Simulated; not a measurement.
**RuF2 (1T sheet): Hubbard U and Hund's J by constrained RPA**

Wanted: the parameters of a Hubbard-Kanamori model for RuF2 (1T sheet).

Method: non-magnetic LDA, then constrained RPA, plane waves, PAW.

## 1. Starting point

The cell holds 3 atoms: 1 Ru and 2 F. Cell: a = 3.179 Å, b = 3.179 Å, c = 28.981 Å, α = 90.0°, β = 90.0°, γ = 120.0°. Vacuum lies along c.

The structure was relaxed with LDA. The structure was generated from a model, not taken from a measurement. The runs that relaxed it are not among those shown. The program's search for lower electronic states was switched off, so nothing shows that the state found is the lowest. The default PAW set here is soft_2. Its files were made with PBE. The Coulomb interaction is cut off across the vacuum.

## 2. LDA bands and orbital weights

This step: DFT, LDA, plane waves, PAW.

input.yaml reads:

```yaml
crystal:
  lattice:
    - [0.0, 2.24804729, 2.24804729]
    - [2.24804729, -2.24804729, 0.0]
    - [16.73236119, 16.73236119, -16.73236119]
  atoms:
    - { symbol: Ru, position: [0.0, 0.0, 0.320735268] }
    - { symbol: F, position: [0.3333333333, 0.6666666667, 0.3532931425] }
    - { symbol: F, position: [0.6666666667, 0.3333333333, 0.2881773934] }
  periodic: [true, true, false]
kpoints:
  mp_grid: { grid: [12, 12, 1] }
  band_path:
    path:
      - [0.0, 0.0, 0.0]
      - [0.5, 0.0, 0.0]
      - [0.33333333, 0.33333333, 0.0]
      - [0.0, 0.0, 0.0]
    npoints: 10
hamiltonian:
  xc: lda
scf:
  occupations: { method: gaussian, width: 0.08 }
  n_extra_bands: 19
  max_iter: 150
  lower_state_search: "off"
output:
  eigenvalues: true
  forces: true
  stress: true
  fatbands: true
  write_density: true
  write_potential: true
  elf: true
  volumetric_format: npy
```

The run is started by

```console
dft run input.yaml --threads 4 --pin off --max-ram 14745MiB --backend cpu --events-out ev --progress --plain --runs-dir out
```

Numbers of over 12 decimals in the logs are rounded to 6 here.

The log of the run:

```text
scf.n_extra_bands = 19 over 15 filled bands (N_el = 30.0): the run solves 34 bands
Engine: dft, aarch64-unknown-linux-gnu
Pseudopotentials: kind: paw
Pseudopotential: Ru, paw, valence charge 16, recommended cutoff 420 eV (normal), Ru.paw
Pseudopotential: F, paw, valence charge 7, recommended cutoff 420 eV (normal), F.paw
Functional definition: SPW92
  exchange = slater_x
  correlation = pw_c
Crystal: 3 atoms, lattice volume = 253.682 Å³
Basis set: ecut = 420 eV, 4981 PW (Γ)
Bands: 34, of which v1, the nominal top of the filled ones, is band 15 counted from 1 (14 counted from 0)
Symmetry: 12 space group operations
Space group: P-3m1 (ITA 164), of the structure as read, at distance tolerance 6.3e-5 Å
k-points: 19 of 144
Non-local potential: Ru, projectors of the file, l = 0: 3, l = 1: 2, l = 2: 2, l = 3: 1
Non-local potential: F, projectors of the file, l = 0: 2, l = 1: 2, l = 2: 1
PAW form: soft (Blöchl's): semilocal exchange-correlation on the pseudo side does not see the compensation charge
PAW frozen core: Ru, regenerated for the run's functional, and the local potential with it (the file was generated under x = pbe(κ = 0.804, μ = 0.219515), c = pbe(β = 0.066725))
PAW frozen core: F, regenerated for the run's functional, and the local potential with it (the file was generated under x = pbe(κ = 0.804, μ = 0.219515), c = pbe(β = 0.066725))
PAW one-centre angular grid: Ru, 590 points (default); XC on 64 Gauss nodes
PAW one-centre angular grid: F, 110 points (default); XC on 64 Gauss nodes
Initial density: superposition of atomic densities (neutral atoms: chi_scale 0, normalization atom), corrected by the library's trained network
Initial wavefunctions: pseudopotential atomic-orbital guess
Functional: x = slater, c = lda
SCF iter   1: F=—  HF=-7342.392180 eV  |F-HF|=—  |Δ(HF+E_count)|=         —  Δρ=7.88e-3  dr2=1.05e-1  ethr=1.77e-3  ⟨swp⟩=9.6  Hψ=4311  notcnv=0  defer=143
preconditioner: auto → none  [insulator: Δε(μ)=0.823 eV  Ē_g=18.139 eV  σ=0.080 eV  W_gap=1.00  n_scr=16 (ndim 8)  ℏωp=10.9 eV  f_vac=0.838  D(μ)=0.00/eV (n_scr^D=0)  ε∞_Penn≈1.4]
SCF iter   2: F=—  HF=-7342.373811 eV  |F-HF|=—  |Δ(HF+E_count)|=   1.84e-2  Δρ=4.95e-3  dr2=3.87e-2  ethr=3.50e-4  ⟨swp⟩=3.0  Hψ=1212  notcnv=0  defer=279
SCF iter   3: F=—  HF=-7342.365274 eV  |F-HF|=—  |Δ(HF+E_count)|=   8.54e-3  Δρ=1.40e-3  dr2=3.74e-3  ethr=1.29e-4  ⟨swp⟩=3.2  Hψ=793  notcnv=0  defer=279
SCF iter   4: F=—  HF=-7342.364962 eV  |F-HF|=—  |Δ(HF+E_count)|=   3.13e-4  Δρ=5.64e-4  dr2=3.34e-4  ethr=1.25e-5  ⟨swp⟩=2.7  Hψ=1049  notcnv=0  defer=265
SCF iter   5: F=—  HF=-7342.365205 eV  |F-HF|=—  |Δ(HF+E_count)|=   2.44e-4  Δρ=7.15e-5  dr2=6.07e-6  ethr=1.11e-6  ⟨swp⟩=2.9  Hψ=758  notcnv=0  defer=265
SCF iter   6: F=—  HF=-7342.365064 eV  |F-HF|=—  |Δ(HF+E_count)|=   1.41e-4  Δρ=1.55e-5  dr2=2.16e-7  ethr=2.02e-8  ⟨swp⟩=3.2  Hψ=893  notcnv=0  defer=272
SCF iter   7: F=-7342.365065 eV  HF=-7342.365065 eV  |F-HF|=3.63e-10  |Δ(HF+E_count)|=   7.22e-7  Δρ=4.57e-6  dr2=2.25e-8  ethr=3.33e-10  ⟨swp⟩=35.4  Hψ=9151  notcnv=0
SCF 1 converged in 7 iterations: F = -7342.365065 eV  dr2 = 2.25e-8
  greatest PAW one-centre occupation: 0.999 electrons in one spin orbital (limit 2), on the Ru atom at site 0 (counted from 0), in its partial waves of l = 0
NSCF: frozen V_eff on 31 k-points
WARN: The output density's exchange-correlation potential varies sharply where the density is thin. Do not read a vacuum level from v_tot or v_xc, or from such a field of the output density. On a cell that repeats whose density bears no net charge and no dipole along the vacuum's axis use v_es (v_loc + v_h of the components); under efield.dipole_correction with no amplitude use v_es + v_field, which holds any externa [...]
SCF converged after 7 iterations
Free energy (F): -7342.365065 eV
Harris-Foulkes:  -7342.365065 eV  (|F-HF|=3.63e-10)
Internal energy: -7342.365065 eV  (E = F + TS)
E sigma→0 (E₀):  -7342.365065 eV
Fermi energy:    -4.653750 eV
--- Per-component energies (eV) ---
  E_band       = -750.071258
  E_kinetic    = 924.813582
  E_local      = -61803.757612  (includes V_loc(G=0)·N_el)
  E_nonlocal   = 507.141676
  E_hartree    = 30209.453667
  E_xc         = -341.635855
  E_vxc        = -435.776291  (∫ρ·V_xc dr)
  E_paw        = -3718.439007  (= ΣΔE_a)
  E_vpaw       = -361.403761  (= ΣTr[D̂ρ^β])
  E_aug_tail   = 0.004022  (compensation charges beyond the density's cutoff)
  E_ewald      = 26879.256275
  E_core_change = 0.798188  (= ΣΔE_core)
  E_smearing   = -0.000000  (= −TS)
  E_closure    = 0.000000  (closes the sum)
  Σ components = -7342.365065   (vs F -7342.365065, Δ=0.00e0)
--- Forces (eV/Å), atoms counted from 1 ---
  atom   1  Ru     0.00000000     0.00000000     0.00000000
  atom   2  F      0.00007493     0.00007493    -0.00007493
  atom   3  F     -0.00007493    -0.00007493     0.00007493
  max |Σ_I F_I| component: 2.32e-18 eV/Å
--- 2D stress c σ (N/m, compression-positive) ---
        0.015039      -0.007519       0.007519
       -0.007519       0.015039       0.007519
        0.007519       0.007519       0.015039
  P = ½ c Tr σ = 0.0226 N/m
--- Band table (eV; the first three rows and the last of 19) ---
  k-point 0: bands = [... 11 lower, -11.5264, -6.1987, -6.1987, -5.0195, -3.2844, -3.2844, -2.7720, -0.9866 (-0.9866°), ... 15 higher]
  k-point 1: bands = [... 11 lower, -11.4831, -6.1872, -6.1182, -5.0380, -3.4469, -3.3019, -2.5590, -0.7894 (-0.7895°), ... 15 higher]
  k-point 2: bands = [... 11 lower, -11.3877, -6.1643, -5.9137, -5.1097, -3.7868, -3.3406, -1.9389, -0.3040 (-0.3040°), ... 15 higher]
  k-point 18: bands = [... 11 lower, -12.0627, -5.8455, -5.5895, -5.5895, -3.9028, -3.9028, 3.9346, 4.1308, ... 15 higher]
  ° read free of the cell's end (the report's vacuum.weakly_bound_levels)
  °? not known for the slab's own: over its row's bound_up_to_ev there, or no deeper under its free states than its continued_xc_part_ev in size
```

Wall time 6.9 s (4 threads of Arm Neoverse V1, shared host); peak memory 0.58 GiB; 25 s of CPU time.

Numbers from this step:

| Property | Result |
| --- | --- |
| filled bands | 15 |
| gap | 0.7445 eV |
| valence top at | Γ |
| conduction bottom at | k = (0.000, 0.417, 0.000) |
| least direct gap | 1.073 eV |

The gap is indirect, with the least direct gap 0.33 eV higher.

The electronic bands at the labelled points (eV, zero at the Fermi level):

| point | band 12 | band 13 | band 14 | band 15 | band 16 | band 17 | band 18 | band 19 |
| --- | --- | --- | --- | --- | --- | --- | --- | --- |
| Γ | -6.87 | -1.54 | -1.54 | -0.37 | 1.37 | 1.37 | 1.88 | 3.67 |
| halfway | -6.69 | -1.49 | -1.02 | -0.59 | 0.57 | 1.29 | 3.64 | 5.02 |
| M | -6.99 | -1.49 | -0.90 | -0.69 | 0.39 | 1.35 | 6.79 | 7.62 |
| halfway | -7.08 | -1.29 | -0.97 | -0.79 | 0.49 | 1.10 | 7.53 | 7.99 |
| K | -7.41 | -1.19 | -0.94 | -0.94 | 0.75 | 0.75 | 8.59 | 8.78 |
| halfway | -6.68 | -1.33 | -1.05 | -0.64 | 0.60 | 1.08 | 4.21 | 5.39 |
| Γ | -6.87 | -1.54 | -1.54 | -0.37 | 1.37 | 1.37 | 1.88 | 3.67 |

Of the projections kept (Ru 4d, F 2p), the largest for each band there; the rest of the weight can lie on other orbitals:

| point | band 12 | band 13 | band 14 | band 15 | band 16 | band 17 | band 18 | band 19 |
| --- | --- | --- | --- | --- | --- | --- | --- | --- |
| Γ | F 2p 0.99 | Ru 4d 0.99 | Ru 4d 0.99 | Ru 4d 0.75 | Ru 4d 0.71 | Ru 4d 0.71 | F 2p 0.07 | - |
| M | F 2p 0.99 | Ru 4d 0.83 | Ru 4d 0.97 | Ru 4d 1.00 | Ru 4d 0.80 | Ru 4d 0.76 | F 2p 0.01 | - |
| K | F 2p 0.99 | Ru 4d 0.99 | Ru 4d 0.88 | Ru 4d 0.88 | Ru 4d 0.79 | Ru 4d 0.79 | - | F 2p 0.07 |
| Γ | F 2p 0.99 | Ru 4d 0.99 | Ru 4d 0.99 | Ru 4d 0.75 | Ru 4d 0.71 | Ru 4d 0.71 | F 2p 0.07 | - |

Electrostatic potential energy in the ca plane at fractional y = 0.333, with atoms of F within 0.2 Å of it. With pseudopotentials it is smooth inside the atoms' cores, unlike the true potential.

Values in eV, 5 rows by 16 columns, each cell a mean:
```
  0   0   0   0   0   0   0 -12  -8  -3  -1   0   0   0   0   0
  0   0   0   0   0   0  -1 -21 -10  -2   0   0   0   0   0   0
  0   0   0   0   0   0   0 -13  -8  -3  -1   0   0   0   0   0
  0   0   0   0   0   0   0  -4 -15  -7  -1   0   0   0   0   0
  0   0   0   0   0   0   0  -4 -16  -7  -1   0   0   0   0   0
```
Columns run along c (16.0 Å, from fractional 0.03 to 0.58 of the cell; values clipped at the 3rd and 97th percentile), rows up along a (3.2 Å). Atoms in or near the plane, at fractional coordinates: F at (0.29, 0.67).

Valence density in the ca plane at fractional y = 0.333, with atoms of F within 0.2 Å of it. It is the smooth field of the valence electrons, not physical close to the nuclei.

Ten steps, logarithmic in the rise over the least value, from '0' (0 e/Å³) to '9' (11 e/Å³), each cell a mean:
```
00000000000000000012443322110000000000000000
00000000000000000025886311000000000000000000
00000000000000000037997311000000000000000000
00000000000000000025785311000000000000000000
00000000000000000012343322110000000000000000
00000000000000000001123443320000000000000000
00000000000000000000124543321000000000000000
00000000000000000001223433210000000000000000
```
Columns run along c (16.0 Å, from fractional 0.03 to 0.58 of the cell), rows up along a (3.2 Å). Atoms in or near the plane, at fractional coordinates: F at (0.29, 0.67).

## 3. Constrained RPA: Ru eg, bands c1 to c2, 6×6×1 mesh, medium accuracy

Constrained RPA screens the interaction with every transition except those inside the target bands, which a later many-body model would treat itself.

This step: constrained RPA on LDA, plane waves, PAW.

input.yaml, the sections that differ from step 2:

```yaml
kpoints:
  mp_grid: { grid: [12, 12, 1] }
output:
  crpa:
    kmesh: [6, 6, 1]
    target_bands: [c1, c2]
    projections: [{ species: Ru, l: d, shell: 4, orbitals: [dz2, dx2-y2] }]
  local_orbitals:
    kmesh: [12, 12, 1]
    orbitals: [{ species: Ru, l: d, shell: 4, orbitals: [dz2, dx2-y2] }]
    window: { bands: [c1, c2] }
    seedname: lo
# crystal, hamiltonian, scf: as in step 2
```

The log of the run:

```text
[...]
Crystal: 3 atoms, lattice volume = 253.682 Å³
Basis set: ecut = 420 eV, 4981 PW (Γ)
Bands: 34, of which v1, the nominal top of the filled ones, is band 15 counted from 1 (14 counted from 0)
Symmetry: 12 space group operations
[...]
k-points: 19 of 144
[...]
SCF iter   1: F=—  HF=-7342.392020 eV  |F-HF|=—  |Δ(HF+E_count)|=         —  Δρ=7.88e-3  dr2=1.05e-1  ethr=1.77e-3  ⟨swp⟩=9.6  Hψ=4311  notcnv=0  defer=143
[...]
SCF iter   7: F=-7342.365065 eV  HF=-7342.365065 eV  |F-HF|=5.51e-10  |Δ(HF+E_count)|=   7.28e-7  Δρ=4.48e-6  dr2=2.12e-8  ethr=3.33e-10  ⟨swp⟩=24.4  Hψ=6591  notcnv=0
SCF 1 converged in 7 iterations: F = -7342.365065 eV  dr2 = 2.12e-8
[...]
NSCF: frozen V_eff on 22 k-points
[...]
cRPA screening: q 1/36
cRPA screening: q 2/36
cRPA screening: q 8/36 (q-point 3)
cRPA screening: q 14/36 (q-point 4)
cRPA screening: q 17/36 (q-point 8)
cRPA screening: q 23/36 (q-point 9)
cRPA screening: q 35/36 (q-point 15)
SCF converged after 7 iterations
Free energy (F): -7342.365065 eV
[...]
Internal energy: -7342.365065 eV  (E = F + TS)
E sigma→0 (E₀):  -7342.365065 eV
Fermi energy:    -4.653738 eV
[...]
--- Band table (eV; the first three rows and the last of 19) ---
  k-point 0: bands = [... 11 lower, -11.5264, -6.1987, -6.1987, -5.0195, -3.2844, -3.2844, -2.7720, -0.9866 (-0.9866°), ... 15 higher]
  k-point 1: bands = [... 11 lower, -11.4831, -6.1872, -6.1182, -5.0380, -3.4469, -3.3018, -2.5590, -0.7894 (-0.7895°), ... 15 higher]
  k-point 2: bands = [... 11 lower, -11.3877, -6.1643, -5.9137, -5.1097, -3.7868, -3.3406, -1.9389, -0.3040 (-0.3040°), ... 15 higher]
  k-point 18: bands = [... 11 lower, -12.0627, -5.8455, -5.5894, -5.5894, -3.9028, -3.9028, 3.9346, 4.1308, ... 15 higher]
  ° read free of the cell's end (the report's vacuum.weakly_bound_levels)
[...]
--- cRPA (band scheme, projected local orbitals): target bands 16..17 (1-based), 2 Wannier function(s), 6×6×1 mesh, 34 bands' worth read of 39 solved, ecut_chi 136.0 eV, v(q+G=0) probe_charge, pair densities all_electron ---
  bands read: the sum over 34 bands ends inside a degenerate multiplet in 3 slots, whose members it reads at an even weight; the widest, k=0: bands 34 to 35 (counted from 1) at 1/2 each
  χ-basis size per q: N_G = 817..939
  window electrons = 0.0000, filled by tetrahedron_uncorrected; constrained ε̄⁻¹(q = 0, 0) head = 0.717730; min gauge Gram eig = 0.6739
  Kanamori averages over each shell's own Wannier functions (sites counted from 0, functions from 1):
    Site 0, 4D, 2 of 5 d orbitals (Wannier functions 1, 2; wannier90's mr 1, 4):
      screened: U = 4.3218 eV, U' = 3.4899 eV, J = 0.4159 eV
      screened, to within: U = 1.0e-2 eV, U' = 1.0e-2 eV, J = 9.8e-4 eV
      bare: V = 13.9357 eV, V' = 12.6402 eV, J = 0.6478 eV
  Hermiticity witness max|P − P†| over intra, direct and exchange elements: 1.78e-15 eV (screened), 1.78e-15 eV (bare)
  Reality witness max|Im| over intra, direct and exchange elements: 4.20e-17 eV (screened), 3.17e-17 eV (bare)
```

Elapsed: 52 s, on 4 threads; peak memory 1.4 GiB; 3.3 min of CPU time.

This step gave:

```
U                                                 : 4.322 eV
U prime (inter-orbital)                           : 3.490 eV
J                                                 : 0.4159 eV
bare V                                            : 13.94 eV
bare J                                            : 0.6478 eV
stated bound on U                                 : 0.009980 eV
U over bare V                                     : 0.3101
electrons in the window                           : 0
head of the constrained inverse dielectric matrix : 0.7177
least eigenvalue of the projection's overlap      : 0.6739
target functions                                  : 2
bands in the sums                                 : 34
r.m.s. miss of the model bands                    : 2.15e-4 eV
width of the target bands                         : 0.9906 eV
weight of the projected orbitals in the window    : 0.7589
```

On the Ru eg shell, screening brings the on-site interaction from 13.9 eV down to U = 4.32 eV.

Kanamori averages over each shell's functions. Crpa shells, by row:

| site | element | shell | orbitals | U (eV) | U' (eV) | J (eV) | bare V (eV) | bare V' (eV) | bare J (eV) | bound on U (eV) |
| --- | --- | --- | --- | --- | --- | --- | --- | --- | --- | --- |
| 1 | Ru | 4D | 2 | 4.322 | 3.49 | 0.4159 | 13.94 | 12.64 | 0.6478 | 0.00998 |

Density-density elements U_iijj, eV. U matrix, by row:

| orbital | Ru1 dz2 | Ru1 dx2-y2 |
| --- | --- | --- |
| Ru1 dz2 | 4.322 | 3.49 |
| Ru1 dx2-y2 | 3.49 | 4.322 |

Exchange elements U_ijji, eV. J matrix, by row:

| orbital | Ru1 dz2 | Ru1 dx2-y2 |
| --- | --- | --- |
| Ru1 dz2 | - | 0.416 |
| Ru1 dx2-y2 | 0.416 | - |

Projected local orbitals of the target window. Electronic bands along the path, in eV, zero at the Fermi level; # counts the bands kept:

| point | #1 | #2 |
| --- | --- | --- |
| Γ | 1.37 | 1.37 |
| halfway | 0.57 | 1.29 |
| M | 0.39 | 1.35 |
| halfway | 0.49 | 1.10 |
| K | 0.75 | 0.75 |
| halfway | 0.60 | 1.08 |
| Γ | 1.37 | 1.37 |

The same for Kohn-Sham, solved directly:

| point | #1 | #2 |
| --- | --- | --- |
| Γ | 1.37 | 1.37 |
| M | 0.39 | 1.35 |
| K | 0.75 | 0.75 |
| Γ | 1.37 | 1.37 |

The first set of electronic bands as a text plot (rows in eV):

```
    1.3 |*****            *****                              ****
    1.3 | **  ****    ****     *                           *****
    1.3 |         ****          **                       **
    1.2 |
    1.2 |                         *
    1.1 |   **                                        ***
    1.1 |                          *                       **
    1.1 |                                           **
    1.0 |                           *             **
    1.0 |                                      ***
    0.9 |     **                     *       **
    0.9 |                                                **
    0.9 |                             **   **
    0.8 |                               *
    0.8 |                                **
    0.7 |       **
    0.7 |                               *             ***
    0.6 |                             **   **
    0.6 |                            *       **     **
    0.6 |         **                           *****
    0.5 |                           *
    0.5 |                          *
    0.4 |           **          ***
    0.4 |             **********
         Γ                   M           K                      Γ
```

Onsite levels, by row:

| orbital | level less Fermi level (eV) |
| --- | --- |
| Ru1 dz2 | 0.8775 |
| Ru1 dx2-y2 | 0.8775 |

Largest distinct elements between sites. Hoppings, by row:

| from | to | cell | distance (Å) | t (eV) |
| --- | --- | --- | --- | --- |
| Ru1 dx2-y2 | Ru1 dx2-y2 | 0 -1 0 | 3.179 | 0.1755 |
| Ru1 dz2 | Ru1 dz2 | -1 0 0 | 3.179 | 0.1127 |
| Ru1 dx2-y2 | Ru1 dz2 | -1 0 0 | 3.179 | 0.1088 |
| Ru1 dz2 | Ru1 dz2 | 0 -1 0 | 3.179 | -0.0759 |
| Ru1 dx2-y2 | Ru1 dx2-y2 | 0 -2 0 | 6.358 | 0.0411 |
| Ru1 dz2 | Ru1 dz2 | -2 0 0 | 6.358 | 0.0302 |
| Ru1 dz2 | Ru1 dx2-y2 | 2 2 0 | 6.358 | -0.019 |
| Ru1 dz2 | Ru1 dz2 | -2 -1 0 | 5.507 | 0.0138 |
| Ru1 dx2-y2 | Ru1 dx2-y2 | -1 0 0 | 3.179 | -0.013 |
| Ru1 dx2-y2 | Ru1 dx2-y2 | -1 -2 0 | 5.507 | 0.0128 |
| Ru1 dz2 | Ru1 dz2 | -1 1 0 | 5.507 | 0.0108 |
| Ru1 dx2-y2 | Ru1 dx2-y2 | -2 -1 0 | 5.507 | 0.0098 |

(Part 1 of 3 ends here.)

[Paths, hosts, dates, memory and timing lines, banners, echoed tables and standing remarks are left out of the program output.]

[Logs are printed without paths, hosts, clocks, repeated set-up lines and the standing remarks that a program may print on its own settings, such as how far it seeks lower states.]

[Runs of the session that timed out or met a known fault of the program may be left out.]

[Hosts, paths, dates, database ids (printed as entryN), source tags and the programs' standing remarks are cut or masked in the printed files.]
